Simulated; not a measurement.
# 1T-TaS2 bilayer (AB) in a perpendicular field, part 2 of 3

Aim: how the 1T-TaS2 bilayer (AB) screens a field along its normal, and what the field does to its bands. A positive field points along +c.

Plane-wave DFT, PBEsol-D3(BJ), built-in PAW.

So far. Step 2 (Relaxation): The lattice constant a goes from 3.340 to 3.289 Å.

## Step 3: Atoms held, field 0, start network

A sawtooth potential applies the field, turning back in the middle of the vacuum. With the dipole correction the typed value is the field outside the slab. The induced dipole is small, so the SCF threshold is tight.

The cell differs from the one that the last finished run ended in (c 50.976 → 26.893 Å).

File input.yaml:

```yaml
crystal:
  lattice:
    - [3.2890191733, 0.0, 0.0]
    - [-1.6445095866, 2.8483741576, 0.0]
    - [0.0, 0.0, 26.8926040095]
  atoms:
    - { symbol: S, position: [0.6666666667, 0.3333333333, 0.3346645047] }
    - { symbol: Ta, position: [0.0, 0.0, 0.3922771069] }
    - { symbol: S, position: [0.3333333333, 0.6666666667, 0.4495855124] }
    - { symbol: S, position: [0.0, 0.0, 0.5504144872] }
    - { symbol: Ta, position: [0.3333333333, 0.6666666667, 0.6077228928] }
    - { symbol: S, position: [0.6666666667, 0.3333333333, 0.6653354953] }
kpoints:
  mp_grid: { grid: [18, 18, 1] }
  band_path:
    path: [[0, 0, 0], [0.5, 0, 0], [0.33333333, 0.33333333, 0], [0, 0, 0]]
    npoints: 16
hamiltonian:
  xc: pbesol
  dispersion: d3bj
scf:
  occupations: { method: fermi_dirac, width: 0.05 }
  convergence: { dr2_threshold: 1.0e-10 }
efield:
  axis: 3
  dipole_correction: true
  ramp_position: 0.97
  ramp_width: 0.06
  amplitude: 0
output:
  dos: { projected: true, e_range: [-6, 5] }
  bader: true
  write_potential: true
  write_density: true
  volumetric_format: npy
  elf: true
```

Run with:

```bash
> dft run input.yaml --threads 4 --pin off --max-ram 6144MiB --backend cpu --events-out ev --progress --plain --runs-dir out
```

Numbers of over 12 decimals in the logs are rounded to 6 here.

The program printed:

```text
[...]
Crystal: 6 atoms, lattice volume = 251.940 Å³
Basis set: ecut = 420 eV, 5021 PW (Γ)
Bands: 31, of which v1, the nominal top of the filled ones, is band 25 counted from 1 (24 counted from 0)
Symmetry: 6 space group operations
k-points: 37 of 324 (time reversal used)
[...]
SCF iter   1: F=—  HF=-23160.936115 eV  |F-HF|=—  |Δ(HF+E_count)|=         —  Δρ=4.18e-3  dr2=8.70e-2  ethr=1.77e-3  p=-0.000 e·Å  D=-3.27e-10 V/Å  ΔV_dip=0.00 eV  dr2_dipole=4.95e-6  V_vac-E_F(+/−)=5.51/5.51 eV  ⟨swp⟩=8.2  Hψ=6229  notcnv=0  defer=6
efield: sawtooth ramp at fractional position 0.9700 (set: `efield.ramp_position`, or a place that a band, a saddle search or an elastic batch's reference lends), width 0.0600; the density the first Hamiltonian is built on has a dipole p = -0.000 e·Å; the dipole correction subtracts the counter field D = -3.27e-10 V/Å, which shifts the + side's vacuum level by +0.00 eV against the − side's; the planar-averaged density in the ramp window peaks in size at 1.8e-5 e/Å³
[...]
SCF iter   2: F=—  HF=-23160.924277 eV  |F-HF|=—  |Δ(HF+E_count)|=   1.18e-2  Δρ=2.15e-3  dr2=1.23e-2  ethr=1.74e-4  p=0.000 e·Å  D=1.85e-5 V/Å  ΔV_dip=-0.00 eV  dr2_dipole=3.55e-6  V_vac-E_F(+/−)=5.19/5.19 eV  ⟨swp⟩=2.4  Hψ=2301  notcnv=0  defer=18
[...]
SCF iter   9: F=-23160.920740 eV  HF=-23160.920740 eV  |F-HF|=7.28e-12  |Δ(HF+E_count)|=  6.18e-11  Δρ=9.19e-8  dr2=2.06e-11  ethr=1.00e-12  p=-0.000 e·Å  D=-9.70e-10 V/Å  ΔV_dip=0.00 eV  dr2_dipole=6.52e-16  V_vac-E_F(+/−)=5.15/5.15 eV  ⟨swp⟩=8.2  Hψ=4081  notcnv=0
SCF 1 converged in 9 iterations: F = -23160.920740 eV  dr2 = 2.06e-11
[...]
NSCF: frozen V_eff on 49 k-points
efield: sawtooth ramp at fractional position 0.9700 (kept from the solve that this one continues, or follows in the run), width 0.0600; the density the first Hamiltonian is built on has a dipole p = -0.000 e·Å; the dipole correction subtracts the counter field D = -9.70e-10 V/Å, which shifts the + side's vacuum level by +0.00 eV against the − side's; the planar-averaged density in the ramp window peaks in size at 3.0e-6 e/Å³
[...]
SCF converged after 9 iterations
Free energy (F): -23160.920740 eV
[...]
Internal energy: -23160.898131 eV  (E = F + TS)
E sigma→0 (E₀):  -23160.909435 eV
Entropy (-TS):   -0.022609 eV (-3.768 meV/atom)
Fermi energy:    1.930149 eV
Dipole field:    D = 0.000000 V/Å  (p = 0.000000 e·Å, saw-weighted, corrected)
Work function:   Φ+ = 5.1500 eV   Φ− = 5.1500 eV
Levels:          The Fermi level and band energies are counted from a zero that moves with the ramp; work functions are not
[...]
--- Band table (eV; the first three rows and the last of 37) ---
  k-point 0: bands = [... 21 lower, 1.3769, 1.4985, 1.4985, 2.0778, 2.1592, 2.1592, 2.1821, 2.1821, ... 2 higher]
  k-point 1: bands = [... 21 lower, 1.0161, 1.1177, 1.2334, 2.0730, 2.2600, 2.4117, 2.4226, 2.4744, ... 2 higher]
  k-point 2: bands = [... 21 lower, 0.2789, 0.7065, 0.8219, 1.9741, 2.1591, 2.7410, 2.8417, 2.9250, ... 2 higher]
  k-point 36: bands = [... 21 lower, -1.6498, -1.1793, -1.1793, 3.3094, 3.5573, 3.5573, 3.6981, 3.6981, ... 2 higher]
--- Bader charges: 6 sites ---
  site symbol  charge [e]  shift [e]
     0      S     -0.8844     0.0027
     1     Ta      1.7708     0.0054
     2      S     -0.8865     0.0027
     3      S     -0.8864     0.0027
     4     Ta      1.7708     0.0054
     5      S     -0.8844     0.0027
  estimated error of the sums over rays = 6.1e-4 e
```

Elapsed: 20 s, on 4 threads of Intel Xeon Platinum 8488C (Sapphire Rapids), shared host; peak memory 0.76 GiB.

This step gave:

```yaml
energy_at_zero_smearing: -23160.9094 eV
work_function_upper_face: 5.150 eV
dipole_along_the_normal: 4.12e-8 e·Å
```

Running mean over a fixed 2.5 Å (it still follows the layers) of the planar mean; the ramp of the sawtooth is left out. The electron's electrostatic potential energy less the Fermi level by z:

```csv
z (Å),electron's electrostatic potential energy less the Fermi level (eV)
3.5,5.15
4.0,5.15
4.5,5.15
5.0,5.15
5.5,5.15
6.0,5.13
6.5,5.03
7.0,4.57
7.5,2.85
8.0,0.373
8.5,-2.08
9.0,-5.14
9.5,-8.99
10.0,-10.7
10.5,-10.8
11.0,-10.8
11.5,-9.66
12.0,-5.99
12.5,-2.84
13.0,-1.22
13.5,-0.869
14.0,-1.47
14.5,-3.35
15.0,-6.84
15.5,-10.1
16.0,-10.8
16.5,-10.8
17.0,-10.6
17.5,-8.24
18.0,-4.36
18.5,-1.57
19.0,0.922
19.5,3.32
20.0,4.74
20.5,5.07
21.0,5.13
21.5,5.15
22.0,5.15
22.5,5.15
23.0,5.15
23.5,5.15
```

The density of states has structure finer than the step of the table below, so its rows give means over 0.2 eV, whole bins alone (the curve runs from -6 to 1.99 eV). Peaks (eV: height): -5.45: 10.0, -5.01: 7.18, -4.54: 8.71, -4.07: 9.31, -3.66: 12.7, -3.35: 8.84, -2.69: 8.76.

Table of density of states by energy, zero at the Fermi level; means over each step:

energy (eV), density of states (states/eV a cell) and a bar:
```
     -5.8        3.1 ########
     -5.6        2.3 #####
     -5.4        6.9 ######################
     -5.2        6.3 ####################
     -5.0        4.5 #############
     -4.8        2.9 #######
     -4.6        6.7 #####################
     -4.4        2.0 ####
     -4.2        5.0 ###############
     -4.0        6.8 #####################
     -3.8        7.4 ########################
     -3.6        9.2 ##############################
     -3.4        4.8 ##############
     -3.2        4.1 ############
     -3.0        4.2 ############
     -2.8        5.0 ###############
     -2.6        5.4 #################
     -2.4        4.0 ###########
     -2.2        3.9 ###########
     -2.0        4.2 ############
     -1.8        3.7 ##########
     -1.6        1.8 ###
     -1.4        0.9 
     -1.2        1.1 #
     -1.0        1.4 ##
     -0.8        1.7 ###
     -0.6        1.8 ###
     -0.4        1.9 ####
     -0.2        2.2 #####
      0.0        3.0 ########
      0.2        3.5 ##########
      0.4        2.2 #####
      0.6        1.7 ###
      0.8        2.7 #######
      1.0        2.8 #######
      1.2        3.2 ########
      1.4        2.9 #######
      1.6        2.9 #######
      1.8        2.9 #######
```

Projected DOS per atom over height of the atomic layer and energy from the Fermi level. Layers: S Ta S S Ta S from below.

Values in states/eV, 22 rows by 6 columns, each cell a mean:
```
0.20 0.99 0.19 0.19 0.99 0.20
0.25 0.97 0.23 0.23 0.97 0.25
0.27 0.92 0.27 0.27 0.92 0.27
0.20 0.69 0.20 0.20 0.69 0.20
0.18 0.86 0.18 0.18 0.86 0.18
0.24 0.98 0.22 0.22 0.98 0.24
0.18 0.59 0.17 0.17 0.59 0.18
0.19 0.47 0.18 0.18 0.47 0.19
0.17 0.28 0.14 0.14 0.28 0.17
0.24 0.15 0.20 0.20 0.15 0.24
0.78 0.26 0.75 0.75 0.26 0.78
0.84 0.29 0.85 0.85 0.29 0.84
1.05 0.34 0.98 0.98 0.34 1.05
0.95 0.38 0.92 0.92 0.38 0.95
0.72 0.55 0.89 0.89 0.55 0.72
1.28 1.45 1.23 1.23 1.45 1.28
1.39 1.05 0.95 0.95 1.05 1.39
0.59 0.57 0.63 0.63 0.57 0.59
0.81 0.68 0.67 0.67 0.68 0.81
1.14 0.69 0.86 0.86 0.69 1.14
0.84 0.71 0.99 0.99 0.71 0.84
0.38 0.54 0.68 0.68 0.54 0.38
```
Columns: height of the atomic layer (Å) from 9 to 17.9 (not evenly spaced); rows upwards: energy from the Fermi level (eV) from -5.96 to 1.96.

Electronic bands along the path, in eV, zero at the Fermi level:

```csv
point,band 21,band 22,band 23,band 24,band 25,band 26,band 27,band 28
Γ,-0.55,-0.55,-0.43,-0.43,0.15,0.23,0.23,0.25
halfway,-2.21,-1.98,-1.89,-1.76,-0.69,-0.39,1.51,1.79
M,-2.82,-2.72,-1.88,-1.66,-1.39,-1.05,2.87,2.88
halfway,-3.42,-3.37,-3.06,-2.61,-0.09,0.25,2.40,2.52
K,-3.59,-3.58,-3.11,-3.11,1.38,1.63,1.63,1.77
halfway,-3.17,-2.99,-2.06,-1.90,0.27,0.36,0.68,1.11
Γ,-0.55,-0.55,-0.43,-0.43,0.15,0.23,0.23,0.25
```

Electrostatic potential energy in the ca plane at fractional y = 0.000, with atoms of Ta and S within 0.2 Å of it. With pseudopotentials it is smooth inside the atoms' cores, unlike the true potential.

Ten even steps from '0' (-38 eV) to '9' (7 eV), each cell a mean:
```
99999999999999999999973000168999983010588999
99999999999999999999985201478999986324788889
99999999999999999998887655788899998877776788
99999999999999999998788888887889999998765677
99999999999999999998788888887789999998754577
99999999999999999998888777888899999888766678
99999999999999999999886423578999998556777888
99999999999999999999974000268999984001688899
99999999999999999999972000058999972120489999
```
Columns run along c (16.0 Å, from fractional 0.07 to 0.66 of the cell; values clipped at the 3rd and 97th percentile), rows up along a (3.3 Å). Atoms in or near the plane, at fractional coordinates: Ta at (0.39, 0.00), S at (0.55, 0.00).

ELF in the ca plane at fractional y = 0.000, with atoms of Ta and S within 0.2 Å of it. It is the smooth field of the valence electrons, not physical close to the nuclei.

Ten even steps from '0' (0.00) to '9' (0.89), each cell a mean:
```
00000000000000000001215746621100499626863211
00000000000000000123433677424420279989742223
00000000000000001357764222357752036887421136
00000000000000013688886323578874002343222247
00000000000000014688887423688885100122122248
00000000000000012578875212478873014665311147
00000000000000000245642454246531158998631135
00000000000000000012324777522210389868853222
00000000000000000001115614721100499404864210
```
Columns run along c (16.0 Å, from fractional 0.07 to 0.66 of the cell), rows up along a (3.3 Å). Atoms in or near the plane, at fractional coordinates: Ta at (0.39, 0.00), S at (0.55, 0.00).

Valence density in the ca plane at fractional y = 0.000, with atoms of Ta and S within 0.2 Å of it. It is the smooth field of the valence electrons, not physical close to the nuclei.

Ten steps, logarithmic in the rise over the least value, from '0' (0.0 e/Å³) to '9' (4.3 e/Å³), each cell a mean:
```
00000000000000000012347999853221256667653322
00000000000000000123346898644322245666544333
00000000000000000134444565544432224555544444
00000000000000001234554444455542112334455555
00000000000000001235554434455543112233456555
00000000000000001234554444455442123444445555
00000000000000000123445677544432235666544444
00000000000000000112346999753321246667643333
00000000000000000012347999853211356646653322
```
Columns run along c (16.0 Å, from fractional 0.07 to 0.66 of the cell), rows up along a (3.3 Å). Atoms in or near the plane, at fractional coordinates: Ta at (0.39, 0.00), S at (0.55, 0.00).

The work function of the upper face is 5.15 eV.

## Step 4: Atoms held, field 0.1 V/Å

Edit input.yaml of step 3 so:

```diff
@@ -26,8 +26,6 @@
   dipole_correction: true
-  ramp_position: 0.97
-  ramp_width: 0.06
-  amplitude: 0
+  ramp_position: 0.9535
+  ramp_width: 0.093
+  amplitude: 0.1
 output:
-  dos: { projected: true, e_range: [-6, 5] }
-  bader: true
   write_potential: true
@@ -35,2 +33 @@
   volumetric_format: npy
-  elf: true
```

The program printed:

```text
[...]
Crystal: 6 atoms, lattice volume = 251.940 Å³
Basis set: ecut = 420 eV, 5021 PW (Γ)
Bands: 31, of which v1, the nominal top of the filled ones, is band 25 counted from 1 (24 counted from 0)
Symmetry: 6 space group operations
k-points: 37 of 324 (time reversal used)
[...]
k-point 0: bands = [... 21 lower, 1.3764, 1.4983, 1.4983, 2.0774, 2.1588, 2.1588, 2.1818, 2.1818, ... 2 higher]
  k-point 1: bands = [... 21 lower, 1.0159, 1.1173, 1.2332, 2.0726, 2.2598, 2.4113, 2.4222, 2.4742, ... 2 higher]
  k-point 2: bands = [... 21 lower, 0.2786, 0.7061, 0.8217, 1.9738, 2.1589, 2.7406, 2.8414, 2.9248, ... 2 higher]
  k-point 36: bands = [... 21 lower, -1.6416, -1.1819, -1.1773, 3.3090, 3.5549, 3.5589, 3.6964, 3.6993, ... 2 higher]
[key lines of the parts left out:]
SCF converged after 10 iterations
Free energy (F): -23160.923546 eV
Fermi energy:    1.929824 eV
Dipole field:    D = 0.040317 V/Å  (p = 0.056133 e·Å, saw-weighted, corrected)
```

Wall time 8.9 s (4 threads); peak memory 0.73 GiB.

The dipole is 0.0561 e·Å.

## Step 5: Single point, field -0.1 V/Å

Edit input.yaml of step 4 so:

```diff
@@ -28,3 +28,3 @@
   ramp_width: 0.093
-  amplitude: 0.1
+  amplitude: -0.1
 output:
```

The program printed:

```text
[...]
Crystal: 6 atoms, lattice volume = 251.940 Å³
Basis set: ecut = 420 eV, 5021 PW (Γ)
Bands: 31, of which v1, the nominal top of the filled ones, is band 25 counted from 1 (24 counted from 0)
Symmetry: 6 space group operations
k-points: 37 of 324 (time reversal used)
[...]
k-point 0: bands = [... 21 lower, 1.3764, 1.4983, 1.4983, 2.0774, 2.1588, 2.1588, 2.1818, 2.1818, ... 2 higher]
  k-point 1: bands = [... 21 lower, 1.0159, 1.1173, 1.2332, 2.0726, 2.2598, 2.4113, 2.4222, 2.4742, ... 2 higher]
  k-point 2: bands = [... 21 lower, 0.2786, 0.7061, 0.8217, 1.9738, 2.1589, 2.7406, 2.8414, 2.9248, ... 2 higher]
  k-point 36: bands = [... 21 lower, -1.6416, -1.1819, -1.1773, 3.3090, 3.5549, 3.5589, 3.6964, 3.6993, ... 2 higher]
[key lines of the parts left out:]
SCF converged after 10 iterations
Free energy (F): -23160.923546 eV
Fermi energy:    1.929824 eV
Dipole field:    D = -0.040317 V/Å  (p = -0.056133 e·Å, saw-weighted, corrected)
```

Elapsed: 9.2 s, on 4 threads; peak memory 0.73 GiB; 35 s of CPU time.

The dipole is -0.0561 e·Å.

## Step 6: Atoms held, field 0.5 V/Å

Edit input.yaml of step 5 so:

```diff
@@ -26,5 +26,5 @@
   dipole_correction: true
-  ramp_position: 0.9535
-  ramp_width: 0.093
-  amplitude: -0.1
+  ramp_position: 0.8928
+  ramp_width: 0.2144
+  amplitude: 0.5
 output:
```

The program printed:

```text
[...]
Crystal: 6 atoms, lattice volume = 251.940 Å³
Basis set: ecut = 420 eV, 5021 PW (Γ)
Bands: 31, of which v1, the nominal top of the filled ones, is band 25 counted from 1 (24 counted from 0)
Symmetry: 6 space group operations
k-points: 37 of 324 (time reversal used)
[...]
k-point 0: bands = [... 21 lower, 1.3656, 1.4940, 1.4940, 2.0673, 2.1494, 2.1494, 2.1762, 2.1762, ... 2 higher]
  k-point 1: bands = [... 21 lower, 1.0109, 1.1071, 1.2282, 2.0631, 2.2528, 2.4024, 2.4134, 2.4681, ... 2 higher]
  k-point 2: bands = [... 21 lower, 0.2730, 0.6962, 0.8164, 1.9645, 2.1525, 2.7303, 2.8324, 2.9187, ... 2 higher]
  k-point 36: bands = [... 21 lower, -1.6000, -1.1981, -1.1754, 3.3009, 3.5378, 3.5576, 3.6844, 3.6991, ... 2 higher]
[key lines of the parts left out:]
SCF converged after 11 iterations
Free energy (F): -23160.990926 eV
Fermi energy:    1.921907 eV
Dipole field:    D = 0.201697 V/Å  (p = 0.280824 e·Å, saw-weighted, corrected)
```

Wall time 9.6 s (4 threads); peak memory 0.73 GiB; 37 s of CPU time.

The dipole is 0.281 e·Å.

## Step 7: Atoms held, field -0.3 V/Å

Edit input.yaml of step 6 so:

```diff
@@ -26,6 +26,8 @@
   dipole_correction: true
-  ramp_position: 0.8928
-  ramp_width: 0.2144
-  amplitude: 0.5
+  ramp_position: 0.9508
+  ramp_width: 0.0983
+  amplitude: -0.3
 output:
+  dos: { projected: true, e_range: [-6, 5] }
+  bader: true
   write_potential: true
@@ -33 +35,2 @@
   volumetric_format: npy
+  elf: true
```

The program printed:

```text
[...]
Crystal: 6 atoms, lattice volume = 251.940 Å³
Basis set: ecut = 420 eV, 5021 PW (Γ)
Bands: 31, of which v1, the nominal top of the filled ones, is band 25 counted from 1 (24 counted from 0)
Symmetry: 6 space group operations
k-points: 37 of 324 (time reversal used)
[...]
k-point 36: bands = [... 21 lower, -1.6200, -1.1890, -1.1754, 3.3061, 3.5476, 3.5595, 3.6912, 3.7000, ... 2 higher]
--- Bader charges: 6 sites ---
  site symbol  charge [e]  shift [e]
     0      S     -0.8711     0.0027
     1     Ta      1.7731     0.0054
     2      S     -0.8865     0.0027
     3      S     -0.8863     0.0027
     4     Ta      1.7684     0.0054
     5      S     -0.8976     0.0027
  estimated error of the sums over rays = 6.2e-4 e
[key lines of the parts left out:]
SCF converged after 10 iterations
Free energy (F): -23160.946002 eV
Fermi energy:    1.926968 eV
Dipole field:    D = -0.120973 V/Å  (p = -0.168431 e·Å, saw-weighted, corrected)
```

Elapsed: 21 s, on 4 threads; peak memory 0.75 GiB.

The dipole is -0.168 e·Å.

## Step 8: Response, atoms held

This step: plane-wave DFT, PBEsol-D3(BJ), built-in PAW; response to a field along the normal, atoms held.

The dipoles give the slope, and the difference of two potentials shows where the field is screened.

Numbers from this step:

```yaml
equivalent_conductor_thickness_p_eps_0ae: 10.84 Å
distance_between_the_outer_atoms: 8.893 Å
```

Table of dipole of the cell by applied field:

```csv
applied field (V/Å),dipole of the cell (e·Å)
-0.300,-0.168
-0.100,-0.0561
0.000,0
0.100,0.0561
0.500,0.281
```

Local field over the applied field, running mean. From the potentials at -0.1 and 0.1 V/Å; running mean over 2.5 Å. The local field over applied field by z:

```csv
z (Å),local field over applied field
4.5,0.999
5.0,0.997
5.5,0.992
6.0,0.975
6.5,0.930
7.0,0.831
7.5,0.675
8.0,0.498
8.5,0.319
9.0,0.169
9.5,0.0778
10.0,0.0393
10.5,0.0228
11.0,0.0173
11.5,0.0116
12.0,0.00263
12.5,-0.00114
13.0,-0.00241
13.5,-0.00270
14.0,-0.00227
14.5,-5.8e-4
15.0,0.00403
15.5,0.0135
16.0,0.0179
16.5,0.0254
17.0,0.0446
17.5,0.0919
18.0,0.196
18.5,0.356
19.0,0.537
19.5,0.711
20.0,0.857
20.5,0.943
21.0,0.980
21.5,0.994
22.0,0.998
22.5,0.999
```

Electrons, planar mean, per unit field. Table of induced electron density by z:

```csv
z (Å),induced electron density (e/Å³ per V/Å)
4.5,3.2e-6
5.0,1.1e-5
5.5,3.4e-5
6.0,1.1e-4
6.5,3.3e-4
7.0,9.3e-4
7.5,0.00228
8.0,0.00372
8.5,0.00235
9.0,7.0e-4
9.5,6.1e-4
10.0,-6.7e-4
10.5,3.4e-4
11.0,1.2e-4
11.5,1.8e-4
12.0,7.9e-5
12.5,-6.4e-5
13.0,-6.8e-5
13.5,8.8e-6
14.0,7.8e-5
14.5,4.1e-5
15.0,-9.0e-5
15.5,-2.2e-4
16.0,-1.5e-4
16.5,-4.5e-5
17.0,4.3e-4
17.5,-8.0e-4
18.0,-7.4e-4
18.5,-0.00295
19.0,-0.00355
19.5,-0.00193
20.0,-7.4e-4
20.5,-2.6e-4
21.0,-8.5e-5
21.5,-2.7e-5
22.0,-8.3e-6
22.5,-2.5e-6
```

By hand: between -0.1 and 0.1 V/Å the dipole changes by 0.1123 e·Å, a slope of 0.5613 e·Å²/V. A perfect conductor of thickness t has p = ε₀AEt, so t = 180.95 × 0.5613 / 9.368 = 10.84 Å (e/ε₀ = 180.95 V·Å, A in Å²).

The induced dipole is that of a conductor 10.84 Å thick.

[end of part 2 of 3]

[Logs are printed without paths, hosts, clocks, repeated set-up lines and the standing remarks that a program may print on its own settings, such as how far it seeks lower states.]

[Hosts, paths, dates, database ids (printed as entryN), source tags and the programs' standing remarks are cut or masked in the printed files.]

[Maps of the electrostatic potential energy from the program leave out the sawtooth potential of an applied field or a dipole correction, so their vacuum need not be flat; planar profiles and work functions include it.]

[The density of states shown here was stored with 400 of the rows of the run's finer table, so its peaks can read low, often by over a quarter, or be missed, and its means over a window can be off by a tenth or more.]
